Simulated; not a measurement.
# 1T-VSe2 bilayer (AA) in a perpendicular field, part 2 of 4

What dipole does a perpendicular field induce in the 1T-VSe2 bilayer (AA)? A positive field points along +c.

Plane-wave DFT, PBE-D3(BJ), built-in PAW (the session's first sound run).

So far. Step 2 (Relaxation): The lattice constant a goes from 3.330 to 3.284 Å.

## 3. Atoms held, field 0

A sawtooth potential applies the field, turning back in the middle of the vacuum. With the dipole correction the typed value is the field outside the slab. The induced dipole is small, so the SCF threshold is tight.

The cell differs from the one that the last finished run ended in (c 51.184 → 27.193 Å).

File input.yaml:

```yaml
crystal:
  lattice:
    - [3.2842107759, 0.0, 0.0]
    - [-1.6421053879, 2.8442099633, 0.0]
    - [0.0, 0.0, 27.1929368732]
  atoms:
    - { symbol: Se, position: [0.6666666667, 0.3333333333, 0.3309682967], spin: -0.02 }
    - { symbol: V, position: [0.0, 0.0, 0.389738855], spin: 0.32 }
    - { symbol: Se, position: [0.3333333333, 0.6666666667, 0.4474654128], spin: -0.02 }
    - { symbol: Se, position: [0.6666666667, 0.3333333333, 0.5525345861], spin: 0.02 }
    - { symbol: V, position: [0.0, 0.0, 0.6102611445], spin: -0.32 }
    - { symbol: Se, position: [0.3333333333, 0.6666666667, 0.6690317033], spin: 0.02 }
magnetization:
  spin_polarized: true
kpoints:
  mp_grid: { grid: [18, 18, 1] }
  band_path:
    path: [[0, 0, 0], [0.5, 0, 0], [0.33333333, 0.33333333, 0], [0, 0, 0]]
    npoints: 16
hamiltonian:
  xc: pbe
  dispersion: d3bj
scf:
  occupations: { method: fermi_dirac, width: 0.05 }
  convergence: { dr2_threshold: 1.0e-10 }
efield:
  axis: 3
  dipole_correction: true
  ramp_position: 0.97
  ramp_width: 0.06
  amplitude: 0
output:
  dos: { projected: true, e_range: [-6, 5] }
  bader: true
  write_potential: true
  write_density: true
  volumetric_format: npy
  elf: true
```

Run with:

```bash
dft run input.yaml --threads 4 --pin off --max-ram 12288MiB --backend cpu --events-out ev --progress --plain --runs-dir out
```

Numbers of over 12 decimals in the logs are rounded to 6 here.

The program printed:

```text
[...]
Crystal: 6 atoms, lattice volume = 254.009 Å³
Basis set: ecut = 420 eV, 5083 PW (Γ)
Bands: 55, of which v1, the nominal top of the filled ones, is band 45 counted from 1 (44 counted from 0)
Symmetry: 6 space group operations
k-points: 37 of 324 (time reversal used)
[...]
Starting moments: Σ|m| = 0.72 μB on 6 of 6 sites
[...]
SCF iter   1: F=—  HF=-27705.852016 eV  |F-HF|=—  |Δ(HF+E_count)|=         —  Δρ=1.30e-2 (↑1.30e-2 ↓1.30e-2)  dr2=2.94e0  dr2_m=4.72e-2  M=0.000 μB ∫|m|=0.311 μB  β_m=0.30  ethr=3.10e-3  p=0.000 e·Å  D=6.08e-13 V/Å  ΔV_dip=-0.00 eV  dr2_dipole=1.28e-7  V_vac-E_F(+/−)=5.58/5.58 eV  ⟨swp⟩=8.6  Hψ=16443  notcnv=0  defer=24
[...]
efield: sawtooth ramp at fractional position 0.9700 (set: `efield.ramp_position`, or a place that a band, a saddle search or an elastic batch's reference lends), width 0.0600; the density the first Hamiltonian is built on has a dipole p = 0.000 e·Å; the dipole correction subtracts the counter field D = 6.08e-13 V/Å, which shifts the + side's vacuum level by -0.00 eV against the − side's; the planar-averaged density in the ramp window peaks in size at 2.0e-6 e/Å³
[...]
SCF iter   2: F=—  HF=-27706.306596 eV  |F-HF|=—  |Δ(HF+E_count)|=   4.55e-1  Δρ=7.36e-3 (↑7.36e-3 ↓7.36e-3)  dr2=5.97e-1  dr2_m=1.49e-2  M=0.000 μB ∫|m|=0.369 μB  β_m=0.42  ethr=3.10e-3  p=-0.000 e·Å  D=-3.22e-6 V/Å  ΔV_dip=0.00 eV  dr2_dipole=6.01e-9  V_vac-E_F(+/−)=5.03/5.03 eV  ⟨swp⟩=2.0  Hψ=6127  notcnv=0  defer=74
density mixer auto → msr1: a metal under ldos (density of states about μ 1.14 of a free-electron gas's, 48 screened modes)
SCF iter   3: F=—  HF=-27707.388964 eV  |F-HF|=—  |Δ(HF+E_count)|=    1.08e0  Δρ=2.85e-3 (↑2.85e-3 ↓2.85e-3)  dr2=5.98e-2  dr2_m=4.18e-4  M=0.000 μB ∫|m|=0.461 μB  β_m=0.56  ethr=6.63e-4  p=-0.000 e·Å  D=-7.91e-6 V/Å  ΔV_dip=0.00 eV  dr2_dipole=1.47e-9  V_vac-E_F(+/−)=4.78/4.78 eV  ⟨swp⟩=2.1  Hψ=5746  notcnv=0  defer=74
[...]
SCF iter  14: F=-27707.614677 eV  HF=-27707.614677 eV  |F-HF|=0.00e0  |Δ(HF+E_count)|=  1.46e-11  Δρ=2.90e-8 (↑2.43e-8 ↓2.90e-8)  dr2=9.60e-12  dr2_m=4.24e-13  M=-0.000 μB ∫|m|=1.084 μB  ethr=1.00e-12  p=-0.000 e·Å  D=-6.86e-8 V/Å  ΔV_dip=0.00 eV  dr2_dipole=4.22e-13  V_vac-E_F(+/−)=4.99/4.99 eV  ⟨swp⟩=10.9  Hψ=12788  notcnv=0
SCF 1 converged in 14 iterations: F = -27707.614677 eV  dr2 = 9.60e-12
[...]
NSCF: frozen V_eff on 49 k-points
efield: sawtooth ramp at fractional position 0.9700 (kept from the solve that this one continues, or follows in the run), width 0.0600; the density the first Hamiltonian is built on has a dipole p = -0.000 e·Å; the dipole correction subtracts the counter field D = -6.86e-8 V/Å, which shifts the + side's vacuum level by +0.00 eV against the − side's; the planar-averaged density in the ramp window peaks in size at 1.3e-6 e/Å³
SCF converged after 14 iterations
Magnetization: -0.0000 μB (45.0000 up, 45.0000 down)
Absolute magnetization: 1.0791 μB (∫|ρ↑−ρ↓|, with the PAW one-centre terms)
[...]
Per-site moments (μB) at R_I (Å): [(-0.025177, 1.022918), (0.388939, 1.015410), (-0.019064, 1.015410), (0.019064, 1.015410), (-0.388939, 1.015410), (0.025177, 1.022918)]
Free energy (F): -27707.614677 eV
[...]
Internal energy: -27707.587416 eV  (E = F + TS)
E sigma→0 (E₀):  -27707.601046 eV
Entropy (-TS):   -0.027261 eV (-4.543 meV/atom)
Fermi energy:    2.475300 eV
Dipole field:    D = 0.000001 V/Å  (p = 0.000001 e·Å, saw-weighted, corrected)
Work function:   Φ+ = 4.9885 eV   Φ− = 4.9885 eV
Levels:          The Fermi level and band energies are counted from a zero that moves with the ramp; work functions are not
[...]
--- Band table (eV; the first three rows and the last of 74) ---
  k-point 0 ↑: bands = [... 41 lower, 2.2068, 2.2668, 2.6332, 2.6332, 3.0041, 3.3916, 3.3916, 3.5252, ... 6 higher]
  k-point 1 ↑: bands = [... 41 lower, 2.1144, 2.2401, 2.4028, 2.4902, 2.8272, 3.4220, 3.4776, 3.5527, ... 6 higher]
  k-point 2 ↑: bands = [... 41 lower, 1.7133, 1.9013, 2.2085, 2.2312, 2.6990, 3.3010, 3.5943, 3.6902, ... 6 higher]
  k-point 36 ↓: bands = [... 41 lower, -0.4534, -0.2389, -0.2107, 3.0935, 3.1342, 3.1571, 3.5515, 3.5870, ... 6 higher]
--- Bader charges: 6 sites ---
  site symbol  charge [e]  shift [e]    m [muB]
     0     Se     -0.6236     0.0008    -0.0174
     1      V      1.2527     0.0016     0.4282
     2     Se     -0.6291     0.0008    -0.0086
     3     Se     -0.6291     0.0008     0.0086
     4      V      1.2527     0.0016    -0.4282
     5     Se     -0.6236     0.0008     0.0174
  estimated error of the sums over rays = 6.7e-4 e
```

Run time: 46 s. Hardware: 4 threads of Intel Xeon Platinum 8488C (Sapphire Rapids), shared host; peak memory 1.5 GiB; 3 min of CPU time.

Numbers from this step:

- energy at zero smearing: -27707.6010 eV
- site moments: -0.02518, 0.3889, -0.01906, 0.01906, -0.3889, 0.02518 μB
- work function, upper face: 4.989 eV
- dipole along the normal: 9.92e-7 e·Å

Running mean over a fixed 2.7 Å (it still follows the layers) of the planar mean; the ramp of the sawtooth is left out. The electron's electrostatic potential energy less the Fermi level by z:

z (Å), electron's electrostatic potential energy less the Fermi level (eV) and a bar from the least value:
```
      3.5       4.99 ##############################
      4.0       4.99 ##############################
      4.5       4.99 ##############################
      5.0       4.99 ##############################
      5.5       4.98 ##############################
      6.0       4.94 ##############################
      6.5       4.77 #############################
      7.0       4.01 ############################
      7.5       2.37 #######################
      8.0       0.51 ###################
      8.5      -1.39 ##############
      9.0      -3.55 ########
      9.5      -5.71 ###
     10.0      -6.62 
     10.5      -6.80 
     11.0      -6.77 
     11.5      -6.35 #
     12.0      -4.59 ######
     12.5      -2.45 ###########
     13.0      -1.16 ##############
     13.5      -0.87 ###############
     14.0      -0.97 ###############
     14.5      -1.81 #############
     15.0      -3.72 ########
     15.5      -5.82 ##
     16.0      -6.71 
     16.5      -6.80 
     17.0      -6.72 
     17.5      -6.23 #
     18.0      -4.45 ######
     18.5      -2.17 ############
     19.0      -0.22 #################
     19.5       1.67 ######################
     20.0       3.44 ##########################
     20.5       4.60 #############################
     21.0       4.90 ##############################
     21.5       4.97 ##############################
     22.0       4.98 ##############################
     22.5       4.99 ##############################
     23.0       4.99 ##############################
     23.5       4.99 ##############################
     24.0       4.99 ##############################
```

The density of states has structure finer than the step of the table below, so its rows give means over 0.2 eV, whole bins alone (the curve runs from -6 to 1.99 eV). Peaks (eV: height): total -3.24: 12.8, -2.25: 13.8, -2.14: 12.2, 1.00: 15.6, 1.11: 24.0, 1.17: 16.3, 1.50: 15.7; up = down -3.24: 6.41, -2.25: 6.90, -2.14: 6.12, 1.00: 7.78, 1.11: 12.0, 1.17: 8.13, 1.50: 7.86.

Table of density of states by energy, zero at the Fermi level; means over each step; values in states/eV a cell:

| energy (eV) | total | up = down |
| --- | --- | --- |
| -5.8 | 2.12 | 1.06 |
| -5.6 | 2.27 | 1.14 |
| -5.4 | 2.73 | 1.36 |
| -5.2 | 4.47 | 2.24 |
| -5.0 | 5.59 | 2.79 |
| -4.8 | 5.41 | 2.70 |
| -4.6 | 3.90 | 1.95 |
| -4.4 | 3.82 | 1.91 |
| -4.2 | 2.41 | 1.21 |
| -4.0 | 3.31 | 1.66 |
| -3.8 | 3.41 | 1.70 |
| -3.6 | 4.38 | 2.19 |
| -3.4 | 5.81 | 2.91 |
| -3.2 | 6.80 | 3.40 |
| -3.0 | 4.70 | 2.35 |
| -2.8 | 7.00 | 3.50 |
| -2.6 | 7.14 | 3.57 |
| -2.4 | 8.00 | 4.00 |
| -2.2 | 8.72 | 4.36 |
| -2.0 | 6.72 | 3.36 |
| -1.8 | 3.92 | 1.96 |
| -1.6 | 2.91 | 1.46 |
| -1.4 | 3.19 | 1.60 |
| -1.2 | 3.70 | 1.85 |
| -1.0 | 2.68 | 1.34 |
| -0.8 | 2.07 | 1.04 |
| -0.6 | 2.35 | 1.18 |
| -0.4 | 3.47 | 1.73 |
| -0.2 | 4.33 | 2.16 |
| 0.0 | 3.30 | 1.65 |
| 0.2 | 4.21 | 2.10 |
| 0.4 | 2.48 | 1.24 |
| 0.6 | 3.65 | 1.83 |
| 0.8 | 7.13 | 3.56 |
| 1.0 | 10.1 | 5.04 |
| 1.2 | 9.29 | 4.64 |
| 1.4 | 5.80 | 2.90 |
| 1.6 | 3.09 | 1.54 |
| 1.8 | 0.526 | 0.263 |

Projected DOS per atom over height of the atomic layer and energy from the Fermi level. Layers: Se V Se Se V Se from below.

Ten even steps from '0' (0.07 states/eV) to '9' (4.08 states/eV), each cell a mean:
```
000000
040040
191191
050050
020020
030030
030030
010010
110011
101101
211112
232232
322223
212212
222222
112211
100001
101101
201102
103301
001100
001100
```
Columns: height of the atomic layer (Å) from 9 to 18.2 (not evenly spaced); rows upwards: energy from the Fermi level (eV) from -5.96 to 1.96.

Projected DOS per atom, spin up over height of the atomic layer and energy from the Fermi level. Layers: Se V Se Se V Se from below.

Values in states/eV, 22 rows by 6 columns, each cell a mean:
```
0.05 0.21 0.06 0.01 0.09 0.02
0.05 0.11 0.03 0.21 1.96 0.23
0.42 2.01 0.38 0.34 2.07 0.40
0.31 1.78 0.27 0.08 0.48 0.07
0.07 0.44 0.08 0.09 0.69 0.08
0.09 0.59 0.10 0.11 0.81 0.10
0.13 0.97 0.14 0.09 0.47 0.10
0.13 0.38 0.12 0.12 0.19 0.14
0.26 0.34 0.21 0.23 0.20 0.28
0.29 0.26 0.25 0.26 0.18 0.31
0.43 0.28 0.37 0.42 0.27 0.47
0.59 0.65 0.56 0.63 0.67 0.62
0.62 0.67 0.58 0.58 0.57 0.66
0.49 0.47 0.46 0.44 0.40 0.50
0.57 0.47 0.49 0.58 0.44 0.57
0.34 0.30 0.49 0.42 0.22 0.32
0.34 0.18 0.22 0.23 0.17 0.36
0.39 0.19 0.25 0.26 0.17 0.39
0.61 0.21 0.42 0.44 0.20 0.63
0.41 0.23 0.66 0.64 0.20 0.39
0.15 0.14 0.38 0.36 0.13 0.14
0.14 0.12 0.27 0.27 0.11 0.13
```
Columns: height of the atomic layer (Å) from 9 to 18.2 (not evenly spaced); rows upwards: energy from the Fermi level (eV) from -5.96 to 1.96.

Projected DOS per atom, spin down over height of the atomic layer and energy from the Fermi level. Layers: Se V Se Se V Se from below.

Values in states/eV, 22 rows by 6 columns, each cell a mean:
```
0.02 0.09 0.01 0.06 0.21 0.05
0.23 1.96 0.21 0.03 0.11 0.05
0.40 2.07 0.34 0.38 2.01 0.42
0.07 0.48 0.08 0.27 1.78 0.31
0.08 0.69 0.09 0.08 0.44 0.07
0.10 0.81 0.11 0.10 0.59 0.09
0.10 0.47 0.09 0.14 0.97 0.13
0.14 0.19 0.12 0.12 0.38 0.13
0.28 0.20 0.23 0.21 0.34 0.26
0.31 0.18 0.26 0.25 0.26 0.29
0.47 0.27 0.42 0.37 0.28 0.43
0.62 0.67 0.63 0.56 0.65 0.59
0.66 0.57 0.58 0.58 0.67 0.62
0.50 0.40 0.44 0.46 0.47 0.49
0.57 0.44 0.58 0.49 0.47 0.57
0.32 0.22 0.42 0.49 0.30 0.34
0.36 0.17 0.23 0.22 0.18 0.34
0.39 0.17 0.26 0.25 0.19 0.39
0.63 0.20 0.44 0.42 0.21 0.61
0.39 0.20 0.64 0.66 0.23 0.41
0.14 0.13 0.36 0.38 0.14 0.15
0.13 0.11 0.27 0.27 0.12 0.14
```
Columns: height of the atomic layer (Å) from 9 to 18.2 (not evenly spaced); rows upwards: energy from the Fermi level (eV) from -5.96 to 1.96.

Deep bands are left out, so band numbers here count from the lowest band kept and differ from the log's. Electronic bands along the path, in eV, zero at the Fermi level; # counts the bands kept:

| point | up #11 | up #12 | up #13 | up #14 | down #11 | down #12 | down #13 | down #14 |
| --- | --- | --- | --- | --- | --- | --- | --- | --- |
| Γ | -0.21 | 0.16 | 0.16 | 0.53 | -0.21 | 0.16 | 0.16 | 0.53 |
| halfway | -1.03 | -0.83 | -0.57 | -0.16 | -1.03 | -0.83 | -0.57 | -0.16 |
| M | -1.04 | -0.99 | -0.81 | -0.59 | -1.04 | -0.99 | -0.81 | -0.59 |
| halfway | -2.55 | -2.27 | 0.01 | 0.39 | -2.55 | -2.27 | 0.01 | 0.39 |
| K | -2.71 | -2.69 | 0.62 | 0.66 | -2.71 | -2.69 | 0.62 | 0.66 |
| halfway | -1.62 | -1.30 | -0.14 | 0.26 | -1.62 | -1.30 | -0.14 | 0.26 |
| Γ | -0.21 | 0.16 | 0.16 | 0.53 | -0.21 | 0.16 | 0.16 | 0.53 |

Site moment by atom:

| atom | site moment (μB) |
| --- | --- |
| Se1 | -0.025 |
| V2 | 0.389 |
| Se3 | -0.019 |
| Se4 | 0.019 |
| V5 | -0.389 |
| Se6 | 0.025 |

Spin density in the ca plane at fractional y = 0.000, with atoms of V within 0.2 Å of it.

Ten even steps from '0' (-0.42 e/Å³) to '9' (0.47 e/Å³), each cell a mean:
```
44444444444444444444445687554444444444431134
44444444444444444444444555544444444444443344
44444444444444444444444444444444444444444444
44444444444444444444444444444444444444444444
44444444444444444444444444444444444444444444
44444444444444444444444444444444444444444444
44444444444444444444444555444444444444444444
44444444444444444444445576544444444444432234
44444444444444444444445798654444444444420024
```
Columns run along c (16.0 Å, from fractional 0.07 to 0.65 of the cell), rows up along a (3.3 Å). Atoms in or near the plane, at fractional coordinates: V at (0.39, 0.00), V at (0.61, 0.00).

Valence density in the ca plane at fractional y = 0.000, with atoms of V within 0.2 Å of it. It is the smooth field of the valence electrons, not physical close to the nuclei.

Ten steps, logarithmic in the rise over the least value, from '0' (0 e/Å³) to '9' (15 e/Å³), each cell a mean:
```
00000000000000000001124798521100000111369973
00000000000000000011223565322110000112246642
00000000000000000012222222222211001222222222
00000000000000000122332211223321111233221122
00000000000000000123332211223321111233221122
00000000000000000112322222223221011223222222
00000000000000000011222344322211001122234432
00000000000000000001123687521110000112258862
00000000000000000001124899621100000011379973
```
Columns run along c (16.0 Å, from fractional 0.07 to 0.65 of the cell), rows up along a (3.3 Å). Atoms in or near the plane, at fractional coordinates: V at (0.39, 0.00), V at (0.61, 0.00).

Electrostatic potential energy in the ca plane at fractional y = 0.000, with atoms of V within 0.2 Å of it. With pseudopotentials it is smooth inside the atoms' cores, unlike the true potential.

Values in eV, 5 rows by 16 columns, each cell a mean:
```
  7   7   7   7   7   7   6   3 -21 -20   3   6   6   2 -23 -19
  7   7   7   7   7   7   5  -1  -3  -3  -1   4   4  -1  -3  -2
  7   7   7   7   7   7   3  -6   2   2  -6   3   2  -6   2   2
  7   7   7   7   7   7   5   1  -8  -8   1   5   5   1 -10  -7
  7   7   7   7   7   7   7   3 -22 -22   3   6   6   2 -24 -20
```
Columns run along c (16.0 Å, from fractional 0.07 to 0.65 of the cell; values clipped at the 3rd and 97th percentile), rows up along a (3.3 Å). Atoms in or near the plane, at fractional coordinates: V at (0.39, 0.00), V at (0.61, 0.00).

The work function of the upper face is 4.99 eV.

## 4. Single point, field 0.1 V/Å

Changes to input.yaml since step 3:

```diff
@@ -28,8 +28,6 @@
   dipole_correction: true
-  ramp_position: 0.97
-  ramp_width: 0.06
-  amplitude: 0
+  ramp_position: 0.9595
+  ramp_width: 0.0809
+  amplitude: 0.1
 output:
-  dos: { projected: true, e_range: [-6, 5] }
-  bader: true
   write_potential: true
@@ -37,2 +35 @@
   volumetric_format: npy
-  elf: true
```

The program printed:

```text
[...]
Crystal: 6 atoms, lattice volume = 254.009 Å³
Basis set: ecut = 420 eV, 5083 PW (Γ)
Bands: 55, of which v1, the nominal top of the filled ones, is band 45 counted from 1 (44 counted from 0)
Symmetry: 6 space group operations
k-points: 37 of 324 (time reversal used)
[...]
Starting moments: Σ|m| = 0.72 μB on 6 of 6 sites
[...]
k-point 1 ↑: bands = [... 41 lower, 2.1132, 2.2400, 2.4046, 2.4920, 2.8285, 3.4197, 3.4765, 3.5543, ... 6 higher]
  k-point 2 ↑: bands = [... 41 lower, 1.7156, 1.8996, 2.2107, 2.2306, 2.7004, 3.2989, 3.5917, 3.6921, ... 6 higher]
  k-point 36 ↓: bands = [... 41 lower, -0.4500, -0.2329, -0.2195, 3.0955, 3.1354, 3.1577, 3.5483, 3.5842, ... 6 higher]
[key lines of the parts left out:]
SCF converged after 15 iterations
Magnetization: -0.0008 μB (44.9996 up, 45.0004 down)
Free energy (F): -27707.617637 eV
Fermi energy:    2.474990 eV
Dipole field:    D = 0.042176 V/Å  (p = 0.059204 e·Å, saw-weighted, corrected)
```

Elapsed: 37 s, on 4 threads; peak memory 1.5 GiB.

The dipole is 0.0592 e·Å.

## 5. Atoms held, field -0.1 V/Å

Changes to input.yaml since step 4:

```diff
@@ -30,3 +30,3 @@
   ramp_width: 0.0809
-  amplitude: 0.1
+  amplitude: -0.1
 output:
```

The program printed:

```text
[...]
Crystal: 6 atoms, lattice volume = 254.009 Å³
Basis set: ecut = 420 eV, 5083 PW (Γ)
Bands: 55, of which v1, the nominal top of the filled ones, is band 45 counted from 1 (44 counted from 0)
Symmetry: 6 space group operations
k-points: 37 of 324 (time reversal used)
[...]
Starting moments: Σ|m| = 0.72 μB on 6 of 6 sites
[...]
k-point 1 ↑: bands = [... 41 lower, 2.1149, 2.2396, 2.4003, 2.4876, 2.8252, 3.4232, 3.4777, 3.5504, ... 6 higher]
  k-point 2 ↑: bands = [... 41 lower, 1.7103, 1.9023, 2.2056, 2.2310, 2.6968, 3.3023, 3.5960, 3.6875, ... 6 higher]
  k-point 36 ↓: bands = [... 41 lower, -0.4579, -0.2454, -0.2026, 3.0909, 3.1323, 3.1558, 3.5538, 3.5889, ... 6 higher]
[key lines of the parts left out:]
SCF converged after 14 iterations
Magnetization: 0.0008 μB (45.0004 up, 44.9996 down)
Free energy (F): -27707.617637 eV
Fermi energy:    2.474831 eV
Dipole field:    D = -0.042180 V/Å  (p = -0.059210 e·Å, saw-weighted, corrected)
```

Run time: 36 s. Hardware: 4 threads; peak memory 1.4 GiB; 2.3 min of CPU time.

The dipole is -0.0592 e·Å.

## 6. Atoms held, field 0.5 V/Å

Changes to input.yaml since step 5:

```diff
@@ -28,5 +28,5 @@
   dipole_correction: true
-  ramp_position: 0.9595
-  ramp_width: 0.0809
-  amplitude: -0.1
+  ramp_position: 0.8995
+  ramp_width: 0.201
+  amplitude: 0.5
 output:
```

The program printed:

```text
[...]
Crystal: 6 atoms, lattice volume = 254.009 Å³
Basis set: ecut = 420 eV, 5083 PW (Γ)
Bands: 55, of which v1, the nominal top of the filled ones, is band 45 counted from 1 (44 counted from 0)
Symmetry: 6 space group operations
k-points: 37 of 324 (time reversal used)
[...]
Starting moments: Σ|m| = 0.72 μB on 6 of 6 sites
[...]
k-point 1 ↑: bands = [... 41 lower, 2.1005, 2.2315, 2.4030, 2.4904, 2.8249, 3.4008, 3.4618, 3.5540, ... 6 higher]
  k-point 2 ↑: bands = [... 41 lower, 1.7168, 1.8850, 2.2106, 2.2208, 2.6974, 3.2811, 3.5726, 3.6916, ... 6 higher]
  k-point 36 ↓: bands = [... 41 lower, -0.4474, -0.2600, -0.2140, 3.0952, 3.1319, 3.1521, 3.5273, 3.5647, ... 6 higher]
[key lines of the parts left out:]
SCF converged after 16 iterations
Magnetization: -0.0042 μB (44.9979 up, 45.0021 down)
Free energy (F): -27707.688711 eV
Fermi energy:    2.465365 eV
Dipole field:    D = 0.211044 V/Å  (p = 0.296251 e·Å, saw-weighted, corrected)
```

The job ended after 39 s (4 threads; peak memory 1.5 GiB; 2.5 min of CPU time).

The dipole is 0.296 e·Å.

(Part 2 of 4 ends here.)

[Logs are printed without paths, hosts, clocks, repeated set-up lines and the standing remarks that a program may print on its own settings, such as how far it seeks lower states.]

[Hosts, paths, dates, database ids (printed as entryN), source tags and the programs' standing remarks are cut or masked in the printed files.]

[Maps of the electrostatic potential energy from the program leave out the sawtooth potential of an applied field or a dipole correction, so their vacuum need not be flat; planar profiles and work functions include it.]
